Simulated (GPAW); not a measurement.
# A GW chain in GPAW: Cd4Se3S (ordered alloy, started on the zincblende lattice) (P-43m)

Wanted: ground state, empty states, screening and self-energy for Cd4Se3S (ordered alloy, started on the zincblende lattice) (P-43m).

Main program and level: GPAW 26.7.0; PBE and many-body steps on it, plane waves.

The structure was built from a prototype and need not be the compound's stable phase.

**1. The starting structure**

It takes space group P-43m (No. 215, cubic). Conventional cell: a = 5.830 Å, b = 5.830 Å, c = 5.830 Å, α = 90.00°, β = 90.00°, γ = 90.00°. Nearest to S lie 4 Cd at 2.52 Å. Nearest to Cd lie 3 Se at 2.52 Å and 1 S at 2.52 Å. Nearest to Se lie 4 Cd at 2.52 Å. Farther neighbours and most contacts between anions are not listed.

The start is a generated structure, not a measured one. The structure type comes from a generator and need not be one that this composition takes.

**2. Relaxation**

This step: GPAW 26.7.0; DFT, PBE, plane waves, PAW.

Gaps follow bond lengths, so the structure is brought to rest first.

The input, run.py:

```python
import json
import numpy as np
from gpaw.mpi import world
from ase import Atoms
from ase.constraints import FixSymmetry
from ase.filters import FrechetCellFilter
from ase.optimize import BFGS
from gpaw import GPAW, PW, FermiDirac

atoms = Atoms(['S', 'Cd', 'Se', 'Cd', 'Se', 'Cd', 'Se', 'Cd'],
    cell=[[5.8299098132, 0.0000000000, 0.0000000000],
      [0.0000000000, 5.8299098132, 0.0000000000],
      [0.0000000000, 0.0000000000, 5.8299098132]],
    scaled_positions=[[0.0000000000, 0.0000000000, 0.0000000000],
      [0.7500000000, 0.7500000000, 0.7500000000],
      [0.5000000000, 0.5000000000, 0.0000000000],
      [0.2500000000, 0.2500000000, 0.7500000000],
      [0.5000000000, 0.0000000000, 0.5000000000],
      [0.2500000000, 0.7500000000, 0.2500000000],
      [0.0000000000, 0.5000000000, 0.5000000000],
      [0.7500000000, 0.2500000000, 0.2500000000]],
    pbc=(True, True, True))
atoms.set_constraint(FixSymmetry(atoms))
atoms.calc = GPAW(mode=PW(550),
    xc='PBE',
    kpts={'size': (4, 4, 4), 'gamma': True},
    occupations=FermiDirac(0.02),
    convergence={'density': 1e-5},
    txt='relax.txt')
steps = []
opt = BFGS(FrechetCellFilter(atoms, mask=[1, 1, 1, 1, 1, 1]), logfile='bfgs.log')
opt.attach(lambda: steps.append([atoms.get_potential_energy(), atoms.cell[:], atoms.positions.copy(), atoms.get_forces()]))
converged = opt.run(fmax=0.03, steps=50)
res = {'converged': bool(converged), 'steps': steps, 'cell': atoms.cell[:], 'frac': atoms.get_scaled_positions()}

if world.rank == 0:
    with open('result.json', 'w') as f:
        json.dump(res, f, default=lambda x: x.tolist())
```

Run with:

```bash
$ mpirun -n 4 gpaw python run.py
```

Numbers of over 12 decimals in the logs are rounded to 6 here.

What it wrote:

```text
Step     Time          Energy          fmax
BFGS:    0       -22.479428        1.512823
BFGS:    1       -22.598306        1.407060
BFGS:    2       -23.233104        0.558540
[...]
BFGS:    6       -23.379643        0.153445
BFGS:    7       -23.385302        0.026881
```

It took 2 min on 4 MPI ranks of Arm Neoverse V2, shared host; peak memory 1.2 GiB; 8.1 min of CPU time.

Relaxation path:

```csv
step,energy less that of the first step (eV),largest force (eV/Å)
1,0.0000,0.6633
2,-0.1189,0.5625
3,-0.7537,0.2493
4,-0.8212,0.4348
5,-0.8462,0.4364
6,-0.8808,0.3174
7,-0.9002,0.1460
8,-0.9059,0.0255
```

The atoms that moved most (Å):

```
atom      dx      dy      dz  length
 Cd2   0.039   0.039   0.039   0.067
 Cd4  -0.039  -0.039   0.039   0.067
 Cd8   0.039  -0.039  -0.039   0.067
 Cd6  -0.039   0.039  -0.039   0.067
```

**3. Ground state**

The ground-state density comes first.

The input, run.py:

```python
import json
import numpy as np
from gpaw.mpi import world
from ase import Atoms
from gpaw import GPAW, PW, FermiDirac

atoms = Atoms(['S', 'Cd', 'Se', 'Cd', 'Se', 'Cd', 'Se', 'Cd'],
    cell=[[6.1227147948, 0.0000000000, 0.0000000000],
      [0.0000000000, 6.1227147948, 0.0000000000],
      [0.0000000000, 0.0000000000, 6.1227147948]],
    scaled_positions=[[0.0000000000, 0.0000000000, 0.0000000000],
      [0.7563584174, 0.7563584174, 0.7563584174],
      [0.5000000000, 0.5000000000, 0.0000000000],
      [0.2436415826, 0.2436415826, 0.7563584174],
      [0.5000000000, 0.0000000000, 0.5000000000],
      [0.2436415826, 0.7563584174, 0.2436415826],
      [0.0000000000, 0.5000000000, 0.5000000000],
      [0.7563584174, 0.2436415826, 0.2436415826]],
    pbc=(True, True, True))
calc = GPAW(mode=PW(450),
    xc='PBE',
    kpts={'size': (4, 4, 4), 'gamma': True},
    occupations=FermiDirac(0.001),
    nbands=-10,
    convergence={'density': 1e-6, 'bands': -3},
    maxiter=100,
    txt='gs.txt')
atoms.calc = calc
res = {'energy': atoms.get_potential_energy()}
kpts = calc.get_ibz_k_points()
res['kpts'] = kpts
res['eigenvalues'] = [calc.get_eigenvalues(kpt=k) for k in range(len(kpts))]
res['n_electrons'] = calc.get_number_of_electrons()
calc.write('gs.gpw')

if world.rank == 0:
    with open('result.json', 'w') as f:
        json.dump(res, f, default=lambda x: x.tolist())
```

Run with:

```bash
$ mpirun -n 4 gpaw python run.py
```

What it wrote:

```text
__  _  _
 | _ |_)|_||  |
 |__||  | ||/\| - 26.7.0

Input parameters:
  mode=PW(ecut=450.000000),
  convergence={'density': 1e-06, 'bands': -3},
  kpts=MonkhorstPack(size=(4, 4, 4), gamma=True),
  maxiter=100,
  nbands=-10,
  occupations=Occupations(name='fermi-dirac', width=0.001, fixmagmom=False),
  xc=XC(name='PBE')
  [... matrices ...]
Diagonalizing LCAO Hamiltonian
Converting LCAO to pw mode
     .--------------.
    /|              |
   / |              |
  /  |         Cd   |
 *   |              |
 |   |Cd            |
 | Se|              |
 |   |  Cd          |
 |   .---Se---------.
 |  /        Cd    /
 | /       Se     /
 |/              /
 S--------------*

Atoms  # Å, Bohr magnetons
|   | symbol |        x |        y |        z |    initial magnetic moments |
| 0 |      S | 0.000000 | 0.000000 | 0.000000 | ( 0.0000,  0.0000,  0.0000) |
| 1 |     Cd | 4.630967 | 4.630967 | 4.630967 | ( 0.0000,  0.0000,  0.0000) |
| 2 |     Se | 3.061357 | 3.061357 | 0.000000 | ( 0.0000,  0.0000,  0.0000) |
| 3 |     Cd | 1.491748 | 1.491748 | 4.630967 | ( 0.0000,  0.0000,  0.0000) |
| 4 |     Se | 3.061357 | 0.000000 | 3.061357 | ( 0.0000,  0.0000,  0.0000) |
| 5 |     Cd | 1.491748 | 4.630967 | 1.491748 | ( 0.0000,  0.0000,  0.0000) |
| 6 |     Se | 0.000000 | 3.061357 | 3.061357 | ( 0.0000,  0.0000,  0.0000) |
| 7 |     Cd | 4.630967 | 1.491748 | 1.491748 | ( 0.0000,  0.0000,  0.0000) |

Unit cell  # Å
| periodic |        x |        y |        z |  lengths |    angles |
|      yes | 6.122715 | 0.000000 | 0.000000 | 6.122715 | 90.000000 |
|      yes | 0.000000 | 6.122715 | 0.000000 | 6.122715 | 90.000000 |
|      yes | 0.000000 | 0.000000 | 6.122715 | 6.122715 | 90.000000 |

Number of symmetries: 24
Symmetry operations  # r_c * U_cc + t_c -> r_c
|    | kind |            matrix            |
|  0 |  E   |  1, 0, 0,  0, 1, 0,  0, 0, 1 |
|  1 |  σ   |  1, 0, 0,  0, 0, 1,  0, 1, 0 |
|  2 |  σ   |  1, 0, 0,  0, 0,-1,  0,-1, 0 |
|  3 |  C2  |  1, 0, 0,  0,-1, 0,  0, 0,-1 |
|  4 |  σ   |  0, 1, 0,  1, 0, 0,  0, 0, 1 |
|  5 |  C3  |  0, 1, 0,  0, 0, 1,  1, 0, 0 |
|  6 |  C3  |  0, 1, 0,  0, 0,-1, -1, 0, 0 |
|  7 |  S4  |  0, 1, 0, -1, 0, 0,  0, 0,-1 |
|  8 |  C3  |  0, 0, 1,  1, 0, 0,  0, 1, 0 |
|  9 |  σ   |  0, 0, 1,  0, 1, 0,  1, 0, 0 |
| 10 |  S4  |  0, 0, 1,  0,-1, 0, -1, 0, 0 |
| 11 |  C3  |  0, 0, 1, -1, 0, 0,  0,-1, 0 |
| 12 |  C3  |  0, 0,-1,  1, 0, 0,  0,-1, 0 |
| 13 |  σ   |  0, 0,-1,  0, 1, 0, -1, 0, 0 |
| 14 |  S4  |  0, 0,-1,  0,-1, 0,  1, 0, 0 |
| 15 |  C3  |  0, 0,-1, -1, 0, 0,  0, 1, 0 |
| 16 |  S4  |  0,-1, 0,  1, 0, 0,  0, 0,-1 |
| 17 |  C3  |  0,-1, 0,  0, 0, 1, -1, 0, 0 |
| 18 |  C3  |  0,-1, 0,  0, 0,-1,  1, 0, 0 |
| 19 |  σ   |  0,-1, 0, -1, 0, 0,  0, 0, 1 |
| 20 |  C2  | -1, 0, 0,  0, 1, 0,  0, 0,-1 |
| 21 |  S4  | -1, 0, 0,  0, 0, 1,  0,-1, 0 |
| 22 |  S4  | -1, 0, 0,  0, 0,-1,  0, 1, 0 |
| 23 |  C2  | -1, 0, 0,  0,-1, 0,  0, 0, 1 |

BZ-sampling:
  Number of BZ points: 64
  Number of IBZ points: 10

  Monkhorst-Pack size: [4, 4, 4]
  Monkhorst-Pack shift: [0.125, 0.125, 0.125]

K-points  # in reciprocal-cell coordinates
|   |                                coordinates |     weight |
| 0 | (  0.00000000,   0.00000000,   0.00000000) | 0.01562500 |
| 1 | (  0.25000000,   0.00000000,   0.00000000) | 0.09375000 |
| 2 | (  0.25000000,   0.25000000,   0.00000000) | 0.18750000 |
| 3 | (  0.25000000,   0.25000000,   0.25000000) | 0.12500000 |
| 4 | (  0.50000000,   0.00000000,   0.00000000) | 0.04687500 |
| 5 | (  0.50000000,   0.25000000,   0.00000000) | 0.18750000 |
| 6 | (  0.50000000,   0.25000000,   0.25000000) | 0.18750000 |
| 7 | (  0.50000000,   0.50000000,   0.00000000) | 0.04687500 |
| 8 | (  0.50000000,   0.50000000,   0.25000000) | 0.09375000 |
| 9 | (  0.50000000,   0.50000000,   0.50000000) | 0.01562500 |

Plane wave coefficients: 4995
Cutoff: 450.000000 eV

Spin-components: 1 (collinear spins)
Bands:           46
Projectors:      44
Spin-degeneracy: 2
Datatype:        complex128

  Storage: CPU
  Wave functions: 36_395_200 bytes (9_098_800 per core)
  Projectors: 26_109_600 bytes (6_527_400 per core)
  [... matrices ...]
Parallelization:
  kpt:    2
  domain: 2
  band:   1

Density:
  Valence electrons: 72.0
  Components: 1
  Grid points: [30 30 30]
  Charge: 0.0  # |e|

Potential:
  Grid points: [30 30 30]

species:
  S:
    name:    Sulfur
    Z:       16.0
    valence: 6
    core:    10
    charge:  0.0  # [|e|]
    compensation charges:
      type: gauss
      rc: 0.24  # [Å]
      lmax: 2
    cutoffs:
      filter: 1.77  # [Å]
      core: 1.66  # [Å]
    projectors
    | kind |    occ | energy [eV] | rcut [Å] |
    |   3s |  2.000 |     -17.254 |    0.974 |
    |   3p |  4.000 |      -7.008 |    0.979 |
    |    s |        |       9.957 |    0.974 |
    |    p |        |      20.203 |    0.979 |
    |    d |        |       0.000 |    0.900 |

    Using partial waves for S as LCAO basis

  Cd:
    name:    Cadmium
    Z:       48.0
    valence: 12
    core:    36
    charge:  0.0  # [|e|]
    compensation charges:
      type: gauss
      rc: 0.38  # [Å]
      lmax: 2
    cutoffs:
      filter: 2.12  # [Å]
      core: 2.62  # [Å]
    projectors
    | kind |    occ | energy [eV] | rcut [Å] |
    |   5s |  2.000 |      -5.655 |    1.191 |
    |   5p |  0.000 |      -1.186 |    1.228 |
    |   4d | 10.000 |     -11.739 |    1.164 |
    |    s |        |      21.556 |    1.191 |
    |    p |        |      26.026 |    1.228 |
    |    d |        |      15.473 |    1.164 |

    Using partial waves for Cd as LCAO basis

  Se:
    name:    Selenium
    Z:       34.0
    valence: 6
    core:    28
    charge:  0.0  # [|e|]
    compensation charges:
      type: gauss
      rc: 0.27  # [Å]
      lmax: 2
    cutoffs:
      filter: 1.77  # [Å]
      core: 2.67  # [Å]
    projectors
    | kind |    occ | energy [eV] | rcut [Å] |
    |   4s |  2.000 |     -17.277 |    0.847 |
    |   4p |  4.000 |      -6.512 |    1.005 |
    |    s |        |       9.935 |    0.847 |
    |    p |        |      20.699 |    1.005 |
    |    d |        |       0.000 |    0.847 |

    Using partial waves for Se as LCAO basis

Reference energy: -817860.689635  # eV

eigensolver:
  PPCG
  Converge bands: -3
  niter=2

density mixing:
  MSR1-Mixer
  Pratt-step length: 0.05
  Maximum mixing coefficient: 0.75
  Old densities: 10
  SVD Regularization: 0.005
  Good broyden scale: 1.0
  Trust region scale: 1.0
  Backstep threshold: 4.0
  History deletion threshold: 6.0
  Fourier metric: weight=20.0, sigma=0.015

occupation numbers:
  Fermi-Dirac:
    width: 0.0010  # eV

poisson solver:
  ecut: 3600.000000  # eV

xc functional:
  name: PBE with 2 nearest neighbor stencil

Initialization done in: 1.195 s

convergence criteria:
- Maximum integral of absolute [dens]ity change: 1e-06 electrons / valence electron
- Maximum [total energy] change in last 3 cyles: 0.0005 eV / valence electron
- Maximum integral of absolute [eigenst]ate change: 4e-08 eV^2 / valence electron
maximum number of iterations: 100

SCF iterations
|iter     |     time |      energy | eigst |  dens |
|iter:   1|  |  -24.839569 | +0.28 |       |
|iter:   2|  |  -24.492888 | -0.76 | -1.14 |
|iter:   3|  |  -23.287166 | -0.97 | -1.20 |
|iter:   4|  |  -23.246370 | -1.67 | -1.64 |
|iter:   5|  |  -23.243071 | -1.97 | -2.14 |
|iter:   6|  |  -23.242144c| -2.27 | -2.61 |
|iter:   7|  |  -23.242211c| -2.56 | -3.08 |
|iter:   8|  |  -23.242221c| -2.90 | -3.69 |
|iter:   9|  |  -23.242221c| -3.01 | -4.52 |
|iter:  10|  |  -23.242221c| -3.15 | -5.14 |
|iter:  11|  |  -23.242221c| -3.28 | -5.56 |
|iter:  12|  |  -23.242221c| -3.35 | -6.23c|
|iter:  13|  |  -23.242221c| -3.55 | -6.83c|
|iter:  14|  |  -23.242221c| -3.68 | -7.40c|
|iter:  15|  |  -23.242221c| -3.81 | -7.70c|
|iter:  16|  |  -23.242221c| -3.96 | -8.05c|
|iter:  17|  |  -23.242221c| -4.11 | -8.21c|
|iter:  18|  |  -23.242221c| -4.22 | -8.36c|
|iter:  19|  |  -23.242221c| -4.36 | -8.73c|
|iter:  20|  |  -23.242221c| -4.48 | -8.65c|
|iter:  21|  |  -23.242221c| -4.61 | -9.09c|
|iter:  22|  |  -23.242221c| -4.74 | -9.15c|
|iter:  23|  |  -23.242221c| -4.87 | -9.33c|
|iter:  24|  |  -23.242221c| -4.98 | -9.41c|
|iter:  25|  |  -23.242221c| -5.11 | -9.44c|
|iter:  26|  |  -23.242221c| -5.24 |-10.05c|
|iter:  27|  |  -23.242221c| -5.37 | -9.61c|
|iter:  28|  |  -23.242221c| -5.49 |-10.33c|
|iter:  29|  |  -23.242221c| -5.64 | -9.89c|
|iter:  30|  |  -23.242221c| -5.76 |-10.08c|
|iter:  31|  |  -23.242221c| -5.69 |-10.06c|
|iter:  32|  |  -23.242221c| -6.08 |-10.63c|
|iter:  33|  |  -23.242221c| -6.34 |-10.33c|
|iter:  34|  |  -23.242221c| -6.38 |-10.56c|
|iter:  35|  |  -23.242221c| -6.62 |-10.43c|
|iter:  36|  |  -23.242221c| -6.73 |-10.69c|
|iter:  37|  |  -23.242221c| -7.03 |-10.87c|
|iter:  38|  |  -23.242221c| -7.26 |-11.07c|
|iter:  39|  |  -23.242221c| -7.50c|-11.11c|

Converged in 39 steps
SCF loop duration: 31.904 s (0.818 s/step)
Energy contributions relative to reference atoms: (reference = -817860.689635)
  [... matrices ...]
Energy contributions:
  Kinetic:          66.796537
  Coulomb:         -61.474467
  Zero:              0.321947
  External:          0.000000
  Xc:              -28.886238
  Entropy:          -0.000000
  Spinorbit:         0.000000
  ----------------------------
  Free energy:     -23.242221
  Extrapolated:    -23.242221

dipole moment: (-42.158368, -42.158368, -42.158368)  # |e|*Ang

Fermi level: 3.143
Eigenvalues  # (at kpt = [0.000, 0.000, 0.000])
| band index |      eig [eV] | occ [0-2] |
|          0 |        -9.156 |     2.000 |
|        ... |               |           |
|         28 |         1.306 |     2.000 |
|         29 |         1.306 |     2.000 |
|         30 |         1.483 |     2.000 |
|         31 |         1.483 |     2.000 |
|         32 |         1.483 |     2.000 |
|         33 |         3.121 |     2.000 |
|         34 |         3.121 |     2.000 |
|         35 |         3.121 |     2.000 |
|         36 |         3.717 |     0.000 |
[...]
|         40 |         6.942 |     0.000 |
|         41 |         6.942 |     0.000 |
|         42 |         6.942 |     0.000 |
|         43 |         9.167 |     0.000 |
|        ... |               |           |
|         45 |         9.167 |     0.000 |

Gap: 0.596 eV
Transition (v -> c):
  (s=0, k=0, n=35, [0.00, 0.00, 0.00]) -> (s=0, k=0, n=36, [0.00, 0.00, 0.00])
No difference between direct/indirect transitions
# Writing to gs.gpw (mode='')
  [... matrices ...]
```

Run time: 35 s. Hardware: 4 MPI ranks; peak memory 0.78 GiB.

Numbers from this step:

```
total energy               : -23.24 eV
gap                        : 0.5959 eV
k of the valence top       : 0, 0, 0
k of the conduction bottom : 0, 0, 0
least direct gap           : 0.5959 eV
```

The gap is direct, at Γ.

**4. Bands along the symmetry lines**

The cheap functional maps the bands first; the places of the edges decide which points the dearer methods must see.

The input, run.py:

```python
import json
import numpy as np
from gpaw.mpi import world
from gpaw import GPAW

path = [[0.000000, 0.000000, 0.000000],
    [0.000000, 0.062500, 0.000000],
    [0.000000, 0.125000, 0.000000],
    [0.000000, 0.187500, 0.000000],
    [0.000000, 0.250000, 0.000000],
    [0.000000, 0.312500, 0.000000],
    [0.000000, 0.375000, 0.000000],
    [0.000000, 0.437500, 0.000000],
    [0.000000, 0.500000, 0.000000],
    [0.062500, 0.500000, 0.000000],
    [0.125000, 0.500000, 0.000000],
    [0.187500, 0.500000, 0.000000],
    [0.250000, 0.500000, 0.000000],
    [0.312500, 0.500000, 0.000000],
    [0.375000, 0.500000, 0.000000],
    [0.437500, 0.500000, 0.000000],
    [0.500000, 0.500000, 0.000000],
    [0.437500, 0.437500, 0.000000],
    [0.375000, 0.375000, 0.000000],
    [0.312500, 0.312500, 0.000000],
    [0.250000, 0.250000, 0.000000],
    [0.187500, 0.187500, 0.000000],
    [0.125000, 0.125000, 0.000000],
    [0.062500, 0.062500, 0.000000],
    [0.000000, 0.000000, 0.000000],
    [0.062500, 0.062500, 0.062500],
    [0.125000, 0.125000, 0.125000],
    [0.187500, 0.187500, 0.187500],
    [0.250000, 0.250000, 0.250000],
    [0.312500, 0.312500, 0.312500],
    [0.375000, 0.375000, 0.375000],
    [0.437500, 0.437500, 0.437500],
    [0.500000, 0.500000, 0.500000],
    [0.437500, 0.500000, 0.437500],
    [0.375000, 0.500000, 0.375000],
    [0.312500, 0.500000, 0.312500],
    [0.250000, 0.500000, 0.250000],
    [0.187500, 0.500000, 0.187500],
    [0.125000, 0.500000, 0.125000],
    [0.062500, 0.500000, 0.062500],
    [0.000000, 0.500000, 0.000000],
    [0.500000, 0.500000, 0.500000],
    [0.500000, 0.500000, 0.437500],
    [0.500000, 0.500000, 0.375000],
    [0.500000, 0.500000, 0.312500],
    [0.500000, 0.500000, 0.250000],
    [0.500000, 0.500000, 0.187500],
    [0.500000, 0.500000, 0.125000],
    [0.500000, 0.500000, 0.062500],
    [0.500000, 0.500000, 0.000000]]
calc = GPAW('gs.gpw').fixed_density(kpts=path,
    symmetry='off',
    nbands=46,
    convergence={'bands': 42},
    txt='bands.txt')
res = {}
kpts = calc.get_ibz_k_points()
res['kpts'] = kpts
res['eigenvalues'] = [calc.get_eigenvalues(kpt=k) for k in range(len(kpts))]
res['n_electrons'] = calc.get_number_of_electrons()

if world.rank == 0:
    with open('result.json', 'w') as f:
        json.dump(res, f, default=lambda x: x.tolist())
```

Run with:

```bash
$ mpirun -n 4 gpaw python run.py
```

What it wrote:

```text
Diagonalizing LCAO Hamiltonian
Converting LCAO to pw mode
convergence criteria:
- Maximum integral of absolute [eigenst]ate change: 4e-08 eV^2 / valence electron
maximum number of iterations: 100

SCF iterations
|iter     |     time |      energy | eigst |  dens |
|iter:   1|  |             | +0.31 |       |
|iter:   2|  |             | -0.89 |       |
|iter:   3|  |             | -1.97 |       |
[...]
|iter:  37|  |             | -7.31 |       |
|iter:  38|  |             | -7.34 |       |
|iter:  39|  |             | -7.43c|       |
SCF steps: 39
  __  _  _
 | _ |_)|_||  |
 |__||  | ||/\| - 26.7.0

Input parameters:
  mode=PW(ecut=450.000000),
  convergence={'bands': 42},
  gpts=array([30, 30, 30]),
  kpts=KPoints(kpts=array([[0.    , 0.    , 0.    ],
         [0.    , 0.0625, 0.    ],
         [0.    , 0.125 , 0.    ],
         [0.    , 0.1875, 0.    ],
         [0.    , 0.25  , 0.    ],
         [0.    , 0.3125, 0.    ],
         [0.    , 0.375 , 0.    ],
         [0.    , 0.4375, 0.    ],
[...]
[0.0625, 0.5   , 0.    ],
[...]
[0.1875, 0.5   , 0.    ],
[...]
[0.3125, 0.5   , 0.    ],
[...]
[0.4375, 0.5   , 0.    ],
[...]
[0.4375, 0.4375, 0.    ],
[...]
[0.3125, 0.3125, 0.    ],
[...]
[0.1875, 0.1875, 0.    ],
[...]
[0.0625, 0.0625, 0.    ],
[...]
[0.0625, 0.0625, 0.0625],
[...]
[0.1875, 0.1875, 0.1875],
[...]
[0.3125, 0.3125, 0.3125],
[...]
[0.4375, 0.4375, 0.4375],
[...]
[0.4375, 0.5   , 0.4375],
[...]
[0.3125, 0.5   , 0.3125],
[...]
[0.1875, 0.5   , 0.1875],
[...]
[0.0625, 0.5   , 0.0625],
[...]
[0.5   , 0.5   , 0.4375],
[...]
[0.5   , 0.5   , 0.3125],
         [0.5   , 0.5   , 0.25  ],
         [0.5   , 0.5   , 0.1875],
         [0.5   , 0.5   , 0.125 ],
         [0.5   , 0.5   , 0.0625],
         [0.5   , 0.5   , 0.    ]])),
  maxiter=100,
  nbands=46,
  occupations=Occupations(name='fermi-dirac', width=0.001, fixmagmom=False),
  parallel={},
  symmetry=Symmetry(point_group=False, time_reversal=False),
  xc=XC(name='PBE')
```

It took 1.9 min on 4 MPI ranks; peak memory 1.1 GiB.

This step gave:

* gap: 0.5959 eV
* k of the valence top: 0, 0, 0
* k of the conduction bottom: 0, 0, 0
* least direct gap: 0.5959 eV

The gap is 0.596 eV, as in the run before at this level.

The electronic bands at the labelled points (eV, zero at the top of the highest filled band):

| point | band 33 | band 34 | band 35 | band 36 | band 37 | band 38 | band 39 | band 40 |
| --- | --- | --- | --- | --- | --- | --- | --- | --- |
| Γ | -1.64 | 0.00 | 0.00 | 0.00 | 0.60 | 3.20 | 3.20 | 3.52 |
| halfway | -1.50 | -1.16 | -0.30 | -0.30 | 1.87 | 3.45 | 3.87 | 3.93 |
| X | -1.08 | -1.08 | -0.82 | -0.82 | 3.15 | 3.21 | 4.32 | 4.40 |
| halfway | -1.31 | -1.18 | -0.78 | -0.61 | 3.32 | 3.38 | 4.30 | 4.36 |
| M | -0.86 | -0.86 | -0.64 | -0.53 | 3.64 | 3.66 | 3.74 | 3.74 |
| halfway | -1.42 | -1.37 | -0.63 | -0.16 | 2.28 | 3.79 | 3.97 | 4.12 |
| Γ | -1.64 | 0.00 | 0.00 | 0.00 | 0.60 | 3.20 | 3.20 | 3.52 |
| halfway | -1.31 | -1.16 | -0.35 | -0.35 | 2.27 | 3.72 | 3.73 | 3.73 |
| R | -0.61 | -0.61 | -0.52 | -0.52 | 2.30 | 2.49 | 2.49 | 2.49 |
| halfway | -0.93 | -0.90 | -0.80 | -0.69 | 2.96 | 3.04 | 3.75 | 3.88 |
| X | -1.08 | -1.08 | -0.82 | -0.82 | 3.15 | 3.21 | 4.32 | 4.40 |
| jump to R | -0.61 | -0.61 | -0.52 | -0.52 | 2.30 | 2.49 | 2.49 | 2.49 |
| halfway | -0.83 | -0.83 | -0.63 | -0.52 | 2.90 | 3.10 | 3.10 | 3.11 |
| M | -0.86 | -0.86 | -0.64 | -0.53 | 3.64 | 3.66 | 3.74 | 3.74 |

(Continued in part 2 of 2.)

[Paths, hosts, dates, memory and timing lines, banners, echoed tables and standing remarks are left out of the program output.]

[Logs are printed without paths, hosts, clocks, repeated set-up lines and the standing remarks that a program may print on its own settings, such as how far it seeks lower states.]

[Runs of the session that timed out or met a known fault of the program may be left out.]

[Hosts, paths, dates, database ids (printed as entryN), source tags and the programs' standing remarks are cut or masked in the printed files.]
